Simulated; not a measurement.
# TiSi (model cell, started as rocksalt type): phonon inputs changed, part 2 of 2

Which inputs matter for the phonons of TiSi (model cell, started as rocksalt type), and which break the run?

DFT PBEsol, scalar-relativistic, plane waves, PAW.

So far, highest frequency on the path or at a solved wavevector (cm⁻¹): step 3 (response at finite wavevector) 411; step 5 (q mesh 2×2×2, occupations cold, smearing width 0.2 eV) 411.

The structure was built from a prototype and need not be the compound's stable phase.

### Step 6. Test: a typed displacement of 0.03 Å

The change under test: a typed displacement of 0.03 Å. A short step drowns in force noise and a long one picks up anharmonic terms. Against the base run the input also has finite displacements, to which this key belongs, in place of linear response, in a 2×2×2 supercell.

Input file input.yaml:

```yaml
crystal:
  lattice:
    - [0.0, 2.5186572446, 2.5186572446]
    - [2.5186572446, 0.0, 2.5186572446]
    - [2.5186572446, 2.5186572446, 0.0]
  atoms:
    - { symbol: Ti, position: [0.0, 0.0, 0.0] }
    - { symbol: Si, position: [0.5, 0.5, 0.5] }
kpoints:
  mp_grid: { grid: [12, 12, 12] }
hamiltonian:
  xc: pbesol
scf:
  occupations: { method: methfessel_paxton, width: 0.15 }
output:
  eigenvalues: true
phonons:
  method: fd
  supercell: [2, 2, 2]
  temperatures: { t_max: 1000, t_step: 50 }
  qpath:
    path:
      - [[0.0, 0.0, 0.0], [0.5, 0.0, 0.5], [0.625, 0.25, 0.625]]
      - [[0.375, 0.375, 0.75], [0.0, 0.0, 0.0], [0.5, 0.5, 0.5], [0.5, 0.25, 0.75], [0.5, 0.0, 0.5]]
    npoints: 10
  amplitude: 0.03
```

The run is started by

```sh
> dft run input.yaml --threads 4 --pin off --max-ram 7168MiB --backend cpu --events-out ev --progress --plain --runs-dir out
```

Numbers of over 12 decimals in the logs are rounded to 6 here.

Log:

```text
[...]
Crystal: 16 atoms, lattice volume = 255.639 Å³
Basis set: ecut = 420 eV, 5029 PW (Γ), exchange–correlation on 96×96×96 points (8 copies of the dense FFT grid, shifted against one another)
Bands: 82, of which v1, the nominal top of the filled ones, is band 64 counted from 1 (63 counted from 0)
Symmetry: 384 space group operations
k-points: 16 of 216
[...]
SCF iter   1: F=—  HF=-24770.947161 eV  |F-HF|=—  |Δ(HF+E_count)|=         —  Δρ=1.55e-7  dr2=8.71e-11  ethr=7.81e-12  ⟨swp⟩=3.2  Hψ=3373  notcnv=0
[...]
SCF iter   2: F=-24770.947161 eV  HF=-24770.947161 eV  |F-HF|=2.91e-11  |Δ(HF+E_count)|=  2.18e-11  S|Δr|=    0.00e0  Δρ=8.98e-8  dr2=3.00e-11  ethr=1.00e-12  ⟨swp⟩=3.0  Hψ=2769  notcnv=0
SCF 1 converged in 2 iterations: F = -24770.947161 eV  dr2 = 3.00e-11
[...]
Crystal: 2 atoms, lattice volume = 31.955 Å³
Basis set: ecut = 420 eV, 609 PW (Γ), exchange–correlation on 48×48×48 points (8 copies of the dense FFT grid, shifted against one another)
Bands: 12, of which v1, the nominal top of the filled ones, is band 8 counted from 1 (7 counted from 0)
Symmetry: 48 space group operations
k-points: 72 of 1728
[...]
SCF iter   2: F=-3096.368395 eV  HF=-3096.368395 eV  |F-HF|=2.09e-11  |Δ(HF+E_count)|=   1.99e-6  S|Δr|=    0.00e0  Δρ=2.50e-7  dr2=2.84e-11  ethr=1.00e-12  ⟨swp⟩=4.2  Hψ=3046  notcnv=0
SCF 2 converged in 2 iterations: F = -3096.368395 eV  dr2 = 2.84e-11
[...]
Symmetry: 8 space group operations
k-points: 30 of 216 (time reversal used)
[...]
SCF iter   9: F=-24770.942112 eV  HF=-24770.942112 eV  |F-HF|=2.18e-11  |Δ(HF+E_count)|=  3.64e-11  S|Δr|=    0.00e0  Δρ=5.56e-8  dr2=1.17e-11  ethr=1.00e-12  ⟨swp⟩=4.1  Hψ=7048  notcnv=0
SCF 3 converged in 9 iterations: F = -24770.942112 eV  dr2 = 1.17e-11
[...]
SCF iter   8: F=-24770.942271 eV  HF=-24770.942271 eV  |F-HF|=5.82e-11  |Δ(HF+E_count)|=  1.46e-10  S|Δr|=    0.00e0  Δρ=1.86e-7  dr2=6.89e-11  ethr=1.00e-12  ⟨swp⟩=4.9  Hψ=7654  notcnv=0
SCF 4 converged in 8 iterations: F = -24770.942271 eV  dr2 = 6.89e-11
[...]
SCF converged after 2 iterations
[...]
Free energy (F): -24770.947161 eV
[...]
Internal energy: -24770.948197 eV  (E = F + TS)
E sigma→0 (E₀):  -24770.947420 eV
Entropy (-TS):   0.001036 eV (0.065 meV/atom)
Fermi energy:    11.458700 eV
[...]
--- Band table (eV; the first three rows and the last of 16) ---
  k-point 0: bands = [... 60 lower, 11.4303, 11.8328, 11.8328, 11.8968, 11.8968, 11.8968, 11.8968, 11.8968, ... 14 higher]
  k-point 1: bands = [... 60 lower, 11.3963, 11.4306, 11.4306, 11.4306, 11.7046, 11.7046, 11.8268, 11.8268, ... 14 higher]
  k-point 2: bands = [... 60 lower, 10.8345, 10.8345, 10.9667, 10.9667, 11.8665, 11.8665, 11.9516, 11.9516, ... 14 higher]
  k-point 15: bands = [... 60 lower, 10.1699, 10.1699, 10.8197, 10.8197, 11.7233, 11.7233, 12.2424, 12.2424, ... 14 higher]
--- Phonons: 2 displaced members + reference (amplitude 0.03 Å, Σ member SCF iterations 17) ---
  symmetry images taken by strict's conditions (phonons.symmetry_images: auto; settled by no image being taken that strict refuses)
  ASR residual: 7.384e-4 → 0.000e0 eV/Å²; symmetrization residual: 4.959e-4 eV/Å²
  largest component of a force at the reference: 8.4e-28 eV/Å
  ASR residual per site (eV/Å²): 7.38e-4 6.88e-4
  Γ frequencies (cm⁻¹): 0.00 0.00 0.00 411.32 411.32 411.32
[...]
```

Wall time 25 s (4 threads of AMD EPYC 7R43, shared host); peak memory 1.2 GiB.

Numbers from this step:

| Quantity | Value |
| --- | --- |
| atoms in the supercell | 16 |
| sum-rule residual before enforcement | 7.38e-4 eV/Å² |
| highest frequency on the path or at a solved wavevector | 411.3 cm⁻¹ |
| mean frequency | 273.5 cm⁻¹ |
| Debye temperature (second moment) | 540 K |
| logarithmic mean frequency | 252.2 cm⁻¹ |
| highest optical mode at the zone centre (no LO-TO term) | 411.3 cm⁻¹ |
| lowest optical zone-centre mode | 411.3 cm⁻¹ |
| zero-point energy per atom | 50.86 meV |
| vibrational entropy at 300 K | 22.09 J/(mol atoms K) |

Patterns of degenerate modes are one choice out of their space. Modes at Γ, with each element's share of the kinetic energy:

```
mode  frequency (cm⁻¹)  symmetry  Ti %  Si %
   1               0.0  acoustic    63    37
   2               0.0  acoustic    63    37
   3               0.0  acoustic    63    37
   4             411.3       T1u    37    63
   5             411.3       T1u    37    63
   6             411.3       T1u    37    63
```

With finite displacements and a typed displacement of 0.03 Å in place of linear response, the modes at Γ move by up to 0.4 cm⁻¹.

### Step 7. Outcome

- highest optical mode at the zone centre (no LO-TO term), base: 411 cm⁻¹
- lowest optical zone-centre mode, base: 411 cm⁻¹
- highest optical mode at the zone centre (no LO-TO term), cold smearing 0.2 eV: 411 cm⁻¹
- lowest optical zone-centre mode, cold smearing 0.2 eV: 411 cm⁻¹
- highest optical mode at the zone centre (no LO-TO term), a typed displacement of 0.03 Å: 411 cm⁻¹
- lowest optical zone-centre mode, a typed displacement of 0.03 Å: 411 cm⁻¹

**Reading.** With Raman on, field off the run was refused at the start: Raman tensors without the field response. With cold smearing 0.2 eV the modes at Γ move by up to 0.4 cm⁻¹. With finite displacements and a typed displacement of 0.03 Å in place of linear response, the modes at Γ move by up to 0.4 cm⁻¹. With no gap, or one that is small against the smearing, the frequencies hang on the k mesh and the smearing, most of all near Kohn anomalies. The starting cell was built on a prototype and not taken from a measurement, so the phase need not exist. These are harmonic frequencies at zero temperature: anharmonic shifts, linewidths and thermal expansion are left out.

[Logs are printed without paths, hosts, clocks, repeated set-up lines and the standing remarks that a program may print on its own settings, such as how far it seeks lower states.]

[Hosts, paths, dates, database ids (printed as entryN), source tags and the programs' standing remarks are cut or masked in the printed files.]
